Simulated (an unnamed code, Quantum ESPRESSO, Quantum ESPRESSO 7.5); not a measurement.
# honeycomb ZnO, 1 layer: biaxial strain by an ASE script

How do the band edges of honeycomb ZnO, 1 layer move against the vacuum when the sheet is stretched?

Program: Quantum ESPRESSO 7.5. Level of theory: plane-wave DFT, PBE, GBRV ultrasoft pseudopotentials (geometry by the unnamed code with PAW datasets; geometry under PBE). Results are calculated unless marked as measured.

## 1. Set-up

The cell holds 2 atoms: 1 O and 1 Zn. Cell: a = 3.290 Å, b = 3.290 Å, c = 15.000 Å, α = 90.0°, β = 90.0°, γ = 120.0°. It derives from ZnO. Vacuum lies along c.

This sheet is a model structure: its symmetry is held, and its stability is not tested here.

## 2. Geometry from the unnamed code

A relaxation in the unnamed code fixes the structure of this slab for the runs on it.

input.yaml

```yaml
crystal:
  lattice:
    - [3.29, 0.0, 0.0]
    - [-1.645, 2.8492235785, 0.0]
    - [0.0, 0.0, 15.0]
  atoms:
    - { symbol: O, position: [0.6666666667, 0.3333333333, 0.5] }
    - { symbol: Zn, position: [0.3333333333, 0.6666666667, 0.5] }
kpoints:
  mp_grid: { grid: [12, 12, 1] }
hamiltonian:
  xc: pbe
scf:
  occupations: { method: fermi_dirac, width: 0.05 }
  convergence: { dr2_threshold: 1.0e-08 }
efield:
  axis: 3
  dipole_correction: true
  ramp_position: 0.97
  ramp_width: 0.04
relax:
  f_tol: 0.01
  cell: { fix: [c, alpha, beta] }
output:
  write_potential: true
  write_density: true
  volumetric_format: npy
```

Launch:

```
$ dft run input.yaml --threads 2 --pin off --max-ram 4096MiB --backend cpu --events-out ev --progress --plain --runs-dir out
```

Numbers of over 12 decimals in the logs are rounded to 6 here.

What it wrote:

```text
Warning: relax.cell: scf.convergence.dr2_threshold = 1e-8 eV is looser than the 2e-10 eV advised for a relaxation that steers and ends on the stress (1e-10 eV for each atom of the cell: 2). What an SCF threshold leaves in a stress goes as its square root, and in the free energy as the threshold itself, and one threshold admits the most on a small cell: [figures from the program's tests cut] Set scf.convergence.dr2_threshold to 2e-10 eV or tighter. The threshold is an SCF's pass mark: one that does not reach it within its budget of iterations ends unconverged, or closes short of it on a stop that the run arms, and scf.convergence.dr2_threshold's page says what that costs each kind of run
Engine: dft, x86_64-unknown-linux-gnu
Pseudopotentials: kind: paw
Pseudopotential: O, paw, valence charge 6, recommended cutoff 420 eV (normal), O.paw
Pseudopotential: Zn, paw, valence charge 12, recommended cutoff 420 eV (normal), Zn.paw
Functional definition: PBE
  parameter kappa = 0.804
  parameter beta = 0.066725
  exchange = pbe_x(kappa = kappa, mu = beta*pi^2/3)
  correlation = pbe_c(beta = beta)
Crystal: 2 atoms, lattice volume = 140.609 Å³
Basis set: ecut = 420 eV, 2799 PW (Γ), exchange–correlation on 48×48×216 points (8 copies of the dense FFT grid, shifted against one another)
Bands: 13, of which v1, the nominal top of the filled ones, is band 9 counted from 1 (8 counted from 0)
Symmetry: 6 space group operations
k-points: 19 of 144 (time reversal used)
Non-local potential: O, projectors of the file, l = 0: 2, l = 1: 2, l = 2: 1
Non-local potential: Zn, projectors of the file, l = 0: 2, l = 1: 2, l = 2: 3, l = 3: 1
PAW form: soft (Blöchl's): semilocal exchange-correlation on the pseudo side does not see the compensation charge
PAW one-centre angular grid: O, 110 points (default); XC on 64 Gauss nodes
PAW one-centre angular grid: Zn, 590 points (default); XC on 64 Gauss nodes
Initial density: superposition of atomic densities (neutral atoms: chi_scale 0, normalization atom), corrected by the library's trained network
Initial wavefunctions: pseudopotential atomic-orbital guess
Functional: x = pbe(κ = 0.804, μ = 0.219515), c = pbe(β = 0.066725)
SCF iter   1: F=—  HF=-3886.400924 eV  |F-HF|=—  |Δ(HF+E_count)|=         —  Δρ=2.13e-3  dr2=3.06e-3  ethr=1.77e-3  p=0.000 e·Å  D=3.58e-4 V/Å  ΔV_dip=-0.01 eV  dr2_dipole=1.07e-7  V_vac-E_F(+/−)=4.49/4.50 eV  ⟨swp⟩=6.4  Hψ=1505  notcnv=0
efield: sawtooth ramp at fractional position 0.9700 (set: `efield.ramp_position`, or a place that a band, a saddle search or an elastic batch's reference lends), width 0.0400; the density the first Hamiltonian is built on has a dipole p = 0.000 e·Å; the dipole correction subtracts the counter field D = 3.58e-4 V/Å, which shifts the + side's vacuum level by -0.01 eV against the − side's; the planar-averaged density in the ramp window peaks in size at 5.0e-5 e/Å³
preconditioner: auto → none  [insulator: Δε(μ)=1.659 eV  Ē_g=11.812 eV  σ=0.050 eV  W_gap=1.00  n_scr=8 (ndim 8)  ℏωp=13.3 eV  f_vac=0.756  D(μ)=0.00/eV (n_scr^D=0)  ε∞_Penn≈2.3]
SCF iter   2: F=—  HF=-3886.402140 eV  |F-HF|=—  |Δ(HF+E_count)|=   1.22e-3  Δρ=7.46e-4  dr2=5.16e-4  ethr=1.70e-5  p=0.000 e·Å  D=9.58e-5 V/Å  ΔV_dip=-0.00 eV  dr2_dipole=5.22e-11  V_vac-E_F(+/−)=4.43/4.43 eV  ⟨swp⟩=2.1  Hψ=630  notcnv=0
SCF iter   3: F=—  HF=-3886.402269 eV  |F-HF|=—  |Δ(HF+E_count)|=   1.29e-4  Δρ=5.00e-4  dr2=2.07e-4  ethr=2.87e-6  p=0.000 e·Å  D=9.51e-5 V/Å  ΔV_dip=-0.00 eV  dr2_dipole=4.73e-9  V_vac-E_F(+/−)=4.41/4.41 eV  ⟨swp⟩=2.0  Hψ=464  notcnv=0
SCF iter   4: F=—  HF=-3886.402513 eV  |F-HF|=—  |Δ(HF+E_count)|=   2.44e-4  Δρ=3.03e-4  dr2=7.02e-5  ethr=1.15e-6  p=0.000 e·Å  D=5.23e-5 V/Å  ΔV_dip=-0.00 eV  dr2_dipole=2.96e-9  V_vac-E_F(+/−)=4.40/4.40 eV  ⟨swp⟩=2.3  Hψ=435  notcnv=0
SCF iter   5: F=—  HF=-3886.402595 eV  |F-HF|=—  |Δ(HF+E_count)|=   8.24e-5  Δρ=7.11e-5  dr2=4.72e-6  ethr=3.90e-7  p=0.000 e·Å  D=1.28e-5 V/Å  ΔV_dip=-0.00 eV  dr2_dipole=2.02e-10  V_vac-E_F(+/−)=4.39/4.39 eV  ⟨swp⟩=3.0  Hψ=487  notcnv=0
SCF iter   6: F=—  HF=-3886.402608 eV  |F-HF|=—  |Δ(HF+E_count)|=   1.25e-5  Δρ=8.59e-6  dr2=7.37e-8  ethr=2.62e-8  p=-0.000 e·Å  D=-8.37e-7 V/Å  ΔV_dip=0.00 eV  dr2_dipole=2.84e-12  V_vac-E_F(+/−)=4.38/4.38 eV  ⟨swp⟩=2.0  Hψ=453  notcnv=0
SCF iter   7: F=-3886.402609 eV  HF=-3886.402609 eV  |F-HF|=5.52e-9  |Δ(HF+E_count)|=   7.81e-7  Δρ=2.08e-6  dr2=4.03e-9  ethr=5.56e-11  p=0.000 e·Å  D=1.40e-6 V/Å  ΔV_dip=-0.00 eV  dr2_dipole=1.38e-11  V_vac-E_F(+/−)=4.38/4.38 eV  ⟨swp⟩=8.1  Hψ=1488  notcnv=0
SCF 1 converged in 7 iterations: F = -3886.402609 eV  dr2 = 4.03e-9
  greatest PAW one-centre occupation: 0.988 electrons in one spin orbital (limit 2), on the Zn atom at site 1 (counted from 0), in its partial waves of l = 2
relax step   1: F+E_penalty+E_count = -3886.40260861 eV  Δ(F+E_penalty+E_count) = +0.000e0 eV  max|allowed force component| = 8.047e-6 eV/Å  Δτ_max = 0.0000 Å  P = -0.241 GPa  Ω = 140.609 Å³  fix = [c, alpha, beta]  reactions: c -0.001 GPa  (7 SCF iters, accepted)
Crystal: 2 atoms, lattice volume = 140.143 Å³
Basis set: ecut = 420 eV, 2775 PW (Γ), exchange–correlation on 48×48×216 points (8 copies of the dense FFT grid, shifted against one another)
Initial density: handed on by an earlier stage of this run
Initial wavefunctions: those handed on with the density
iter 1 solved again at ethr=7.92e-7 eV; its pass at ethr=3.10e-3 eV (dr2=1.43e-4 eV) is discarded
SCF iter   1: F=—  HF=-3886.403750 eV  |F-HF|=—  |Δ(HF+E_count)|=         —  Δρ=3.10e-4  dr2=1.38e-4  ethr=7.92e-7  p=0.000 e·Å  D=1.39e-6 V/Å  ΔV_dip=-0.00 eV  dr2_dipole=2.68e-11  V_vac-E_F(+/−)=4.38/4.38 eV  ⟨swp⟩=2.2  Hψ=1604  notcnv=0
efield: sawtooth ramp at fractional position 0.9700 (set: `efield.ramp_position`, or a place that a band, a saddle search or an elastic batch's reference lends), width 0.0400; the density the first Hamiltonian is built on has a dipole p = 0.000 e·Å; the dipole correction subtracts the counter field D = 1.39e-6 V/Å, which shifts the + side's vacuum level by -0.00 eV against the − side's; the planar-averaged density in the ramp window peaks in size at 2.9e-6 e/Å³
preconditioner: auto → none  [insulator: Δε(μ)=1.663 eV  Ē_g=11.998 eV  σ=0.050 eV  W_gap=1.00  n_scr=8 (ndim 8)  ℏωp=13.3 eV  f_vac=0.751  D(μ)=0.00/eV (n_scr^D=0)  ε∞_Penn≈2.2]
[...]
efield: sawtooth ramp at fractional position 0.9700 (set: `efield.ramp_position`, or a place that a band, a saddle search or an elastic batch's reference lends), width 0.0400; the density the first Hamiltonian is built on has a dipole p = -0.000 e·Å; the dipole correction subtracts the counter field D = -1.55e-6 V/Å, which shifts the + side's vacuum level by +0.00 eV against the − side's; the planar-averaged density in the ramp window peaks in size at 2.9e-6 e/Å³
preconditioner: auto → none  [insulator: Δε(μ)=1.667 eV  Ē_g=12.019 eV  σ=0.050 eV  W_gap=1.00  n_scr=8 (ndim 8)  ℏωp=13.3 eV  f_vac=0.751  D(μ)=0.00/eV (n_scr^D=0)  ε∞_Penn≈2.2]
SCF iter   2: F=—  HF=-3886.404509 eV  |F-HF|=—  |Δ(HF+E_count)|=   1.85e-5  Δρ=3.63e-4  dr2=1.45e-4  ethr=1.24e-6  p=0.000 e·Å  D=9.49e-7 V/Å  ΔV_dip=-0.00 eV  dr2_dipole=1.84e-12  V_vac-E_F(+/−)=4.33/4.33 eV  ⟨swp⟩=2.0  Hψ=418  notcnv=0
SCF iter   3: F=—  HF=-3886.404474 eV  |F-HF|=—  |Δ(HF+E_count)|=   3.51e-5  Δρ=5.63e-5  dr2=2.08e-6  ethr=8.04e-7  p=0.000 e·Å  D=2.32e-7 V/Å  ΔV_dip=-0.00 eV  dr2_dipole=1.17e-15  V_vac-E_F(+/−)=4.34/4.34 eV  ⟨swp⟩=2.3  Hψ=374  notcnv=0
SCF iter   4: F=—  HF=-3886.404505 eV  |F-HF|=—  |Δ(HF+E_count)|=   3.07e-5  Δρ=2.42e-5  dr2=4.94e-7  ethr=1.16e-8  p=-0.000 e·Å  D=-8.53e-8 V/Å  ΔV_dip=0.00 eV  dr2_dipole=4.42e-13  V_vac-E_F(+/−)=4.34/4.34 eV  ⟨swp⟩=2.0  Hψ=408  notcnv=0
SCF iter   5: F=-3886.404505 eV  HF=-3886.404505 eV  |F-HF|=3.23e-9  |Δ(HF+E_count)|=   3.11e-7  Δρ=3.11e-6  dr2=8.43e-9  ethr=5.56e-11  p=0.000 e·Å  D=2.70e-7 V/Å  ΔV_dip=-0.00 eV  dr2_dipole=5.51e-16  V_vac-E_F(+/−)=4.34/4.34 eV  ⟨swp⟩=6.8  Hψ=1638  notcnv=0
SCF 3 converged in 5 iterations: F = -3886.404505 eV  dr2 = 8.43e-9
relax step   3: F+E_penalty+E_count = -3886.40450462 eV  Δ(F+E_penalty+E_count) = -7.629e-4 eV  max|allowed force component| = 6.091e-6 eV/Å  Δτ_max = 0.0000 Å  P = +0.004 GPa  Ω = 139.555 Å³  energy of the carried Pulay correction = +7.112e-4 eV  fix = [c, alpha, beta]  reactions: c +0.004 GPa  (5 SCF iters, accepted)
Initial wavefunctions: pseudopotential atomic-orbital guess (no wavefunctions were taken with the density)
iter 1 solved again at ethr=1.94e-7 eV; its pass at ethr=3.10e-3 eV (dr2=3.50e-5 eV) is discarded
SCF iter   1: F=—  HF=-3886.403861 eV  |F-HF|=—  |Δ(HF+E_count)|=         —  Δρ=2.41e-5  dr2=1.47e-7  ethr=1.94e-7  p=0.000 e·Å  D=2.70e-7 V/Å  ΔV_dip=-0.00 eV  dr2_dipole=1.30e-14  V_vac-E_F(+/−)=4.34/4.34 eV  ⟨swp⟩=3.3  Hψ=2206  notcnv=0
efield: sawtooth ramp at fractional position 0.9700 (set: `efield.ramp_position`, or a place that a band, a saddle search or an elastic batch's reference lends), width 0.0400; the density the first Hamiltonian is built on has a dipole p = 0.000 e·Å; the dipole correction subtracts the counter field D = 2.70e-7 V/Å, which shifts the + side's vacuum level by -0.00 eV against the − side's; the planar-averaged density in the ramp window peaks in size at 2.9e-6 e/Å³
preconditioner: auto → none  [insulator: Δε(μ)=1.656 eV  Ē_g=12.009 eV  σ=0.050 eV  W_gap=1.00  n_scr=8 (ndim 8)  ℏωp=13.3 eV  f_vac=0.751  D(μ)=0.00/eV (n_scr^D=0)  ε∞_Penn≈2.2]
SCF iter   2: F=—  HF=-3886.403887 eV  |F-HF|=—  |Δ(HF+E_count)|=   2.59e-5  Δρ=1.39e-5  dr2=1.27e-7  ethr=8.16e-10  p=0.000 e·Å  D=3.62e-7 V/Å  ΔV_dip=-0.00 eV  dr2_dipole=9.09e-15  V_vac-E_F(+/−)=4.34/4.34 eV  ⟨swp⟩=2.1  Hψ=420  notcnv=0
SCF iter   3: F=—  HF=-3886.403887 eV  |F-HF|=—  |Δ(HF+E_count)|=   4.80e-8  Δρ=9.36e-6  dr2=7.73e-8  ethr=7.08e-10  p=0.000 e·Å  D=2.74e-7 V/Å  ΔV_dip=-0.00 eV  dr2_dipole=1.64e-15  V_vac-E_F(+/−)=4.34/4.34 eV  ⟨swp⟩=2.1  Hψ=417  notcnv=0
SCF iter   4: F=-3886.403887 eV  HF=-3886.403887 eV  |F-HF|=4.17e-10  |Δ(HF+E_count)|=   1.00e-8  Δρ=8.20e-7  dr2=2.71e-10  ethr=5.56e-11  p=0.000 e·Å  D=2.74e-7 V/Å  ΔV_dip=-0.00 eV  dr2_dipole=1.85e-15  V_vac-E_F(+/−)=4.34/4.34 eV  ⟨swp⟩=7.0  Hψ=1741  notcnv=0
SCF 4 converged in 4 iterations: F = -3886.403887 eV  dr2 = 2.71e-10
relax step   4: F+E_penalty+E_count = -3886.40388744 eV  Δ(F+E_penalty+E_count) = +6.172e-4 eV  max|allowed force component| = 5.963e-6 eV/Å  Δτ_max = 0.0000 Å  P = -0.004 GPa  Ω = 139.555 Å³  fix = [c, alpha, beta]  reactions: c -0.001 GPa  stress off target by 5.99e-3 GPa on what of the cell is left free  SCF on the basis re-selected at this cell (its energy is not comparable with the rows above)  (4 SCF iters)
basis re-selected at this cell: Δ(F+E_penalty+E_count) = +6.172e-4 eV, ΔP = -0.008 GPa vs the last step (what re-selecting the basis moved, of the pressure what is left beyond the Pulay correction that the steps carried, after the strain that the cell walked since its last selection, with what the two solves' SCF thresholds leave and, on support functions, any second-order correction that the steps lacked; it is no m [...]
WARN: The output density's exchange-correlation potential varies sharply where the density is thin. Do not read a vacuum level from v_tot or v_xc, or from such a field of the output density. On a cell that repeats whose density bears no net charge and no dipole along the vacuum's axis use v_es (v_loc + v_h of the components); under efield.dipole_correction with no amplitude use v_es + v_field, which holds any externa [...]
SCF converged after 4 iterations
Free energy (F): -3886.403887 eV
Harris-Foulkes:  -3886.403887 eV  (|F-HF|=4.17e-10)
Internal energy: -3886.403887 eV  (E = F + TS)
E sigma→0 (E₀):  -3886.403887 eV
Fermi energy:    -2.228717 eV
Dipole field:    D = 0.000000 V/Å  (p = 0.000000 e·Å, saw-weighted, corrected)
Work function:   Φ+ = 4.3372 eV   Φ− = 4.3372 eV
Levels:          The Fermi level and band energies are counted from a zero that moves with the ramp; work functions are not
--- Per-component energies (eV) ---
  E_band       = -153.449772
  E_kinetic    = 304.161530
  E_local      = -8343.837746  (includes V_loc(G=0)·N_el)
  E_nonlocal   = 665.903684
  E_hartree    = 3900.438288
  E_xc         = -209.286592
  E_vxc        = -143.845961  (∫ρ·V_xc dr)
  E_paw        = -1988.489489  (= ΣΔE_a)
  E_vpaw       = -436.709801  (= ΣTr[D̂ρ^β])
  E_aug_tail   = 0.002113  (compensation charges beyond the density's cutoff)
  E_efield     = 0.000000  (sawtooth field / dipole correction)
  E_vefield    = -0.000001  (∫n·V_field dr)
  E_ewald      = 1784.704326
  E_smearing   = -0.000000  (= −TS)
  E_closure    = 0.000000  (closes the sum)
  Σ components = -3886.403887   (vs F -3886.403887, Δ=0.00e0)
--- Forces (eV/Å), atoms counted from 1 ---
  atom   1  O      0.00000000     0.00000000     0.00000592
  atom   2  Zn     0.00000000    -0.00000000    -0.00000601
  max |Σ_I F_I| component: 9.06e-8 eV/Å
--- Stress (GPa, compression-positive) ---
       -0.005995       0.000000       0.000000
        0.000000      -0.005995      -0.000000
        0.000000      -0.000000      -0.000830
  P = ⅓ Tr σ = -0.0043 GPa (-0.043 kbar)
--- Band table (eV; the first three rows and the last of 19) ---
  k-point 0: bands = [... 5 lower, -7.8476, -5.6240, -3.0803, -3.0803, -1.4240, 1.3937, 1.9853, 3.3197]
  k-point 1: bands = [... 5 lower, -7.8503, -5.5069, -3.4801, -3.1995, -1.0286, 1.4777, 2.1258, 3.4644]
  k-point 2: bands = [... 5 lower, -7.8494, -5.2012, -4.2551, -3.5247, -0.2580, 1.7188, 2.5404, 3.8895]
  k-point 18: bands = [... 5 lower, -7.2010, -6.8237, -6.7430, -3.8194, 3.7331, 4.1973, 5.8626, 6.5263]
--- Relaxed structure (3 steps of the walk, 3 accepted, 1 SCFs on fresh bases) ---
  F+E_penalty+E_count = -3886.40388744 eV   max|allowed force component| = 5.963e-6 eV/Å   (the final SCF, on the basis selected at the relaxed cell)
  cell:  # Å, volume = 139.5554 Å³
    - [3.277649, -4.570756447757689e-19, 0]
    - [-1.638825, 2.838527, 0]
    - [0, 0, 15.0]
  atoms:
    - { symbol: O, position: [0.666667, 0.333333, 0.500000] }
    - { symbol: Zn, position: [0.333333, 0.666667, 0.500000] }
```

Wall time 5.6 s (2 threads of Intel Xeon Platinum 8488C (Sapphire Rapids), shared host); peak memory 0.47 GiB.

Step by step:

```csv
step,energy less that of the first step (eV),largest force component (eV/Å),pressure (GPa),volume (Å³)
1,0.0000,0.0000,-0.24,140.61
2,-0.0011,0.0000,-0.13,140.14
3,-0.0019,0.0000,0.00,139.56
4*,-0.0013,0.0000,0.00,139.56
```

Relaxation steps marked * repeat the geometry before them on a plane-wave basis chosen anew for their cell, so energy and pressure can jump there.

Forces are held to the 6 operations that the run works with; a distortion that breaks them can't arise in this run.

```csv
cell as run,before,after,change
a (Å),3.290,3.278,-0.4 %
b (Å),3.290,3.278,-0.4 %
```

The relaxed structure:

```xyz
2
Lattice="3.2776 0.0000 0.0000 -1.6388 2.8385 0.0000 0.0000 0.0000 15.0000" Properties=species:S:1:pos:R:3
O     1.6388    0.9462    7.5000
Zn    0.0000    1.8924    7.5000
```

Numbers from this step:

* free energy: -3886.4039 eV
* Fermi energy: -2.229 eV
* gap by band count: 1.656 eV
* symmetry operations: 6
* dipole along the normal: 2.65e-7 e·Å
* vacuum level at the upper face over a Fermi level inside the gap: 4.337 eV
* vacuum level at the lower face over a Fermi level inside the gap: 4.337 eV

[end of part 1 of 2]

[Logs are printed without paths, hosts, clocks, repeated set-up lines and the standing remarks that a program may print on its own settings, such as how far it seeks lower states.]

[Hosts, paths, dates, database ids (printed as entryN), source tags and the programs' standing remarks are cut or masked in the printed files.]

[Maps of the electrostatic potential energy from the unnamed code leave out the sawtooth potential of an applied field or a dipole correction, so their vacuum need not be flat; planar profiles and work functions include it.]
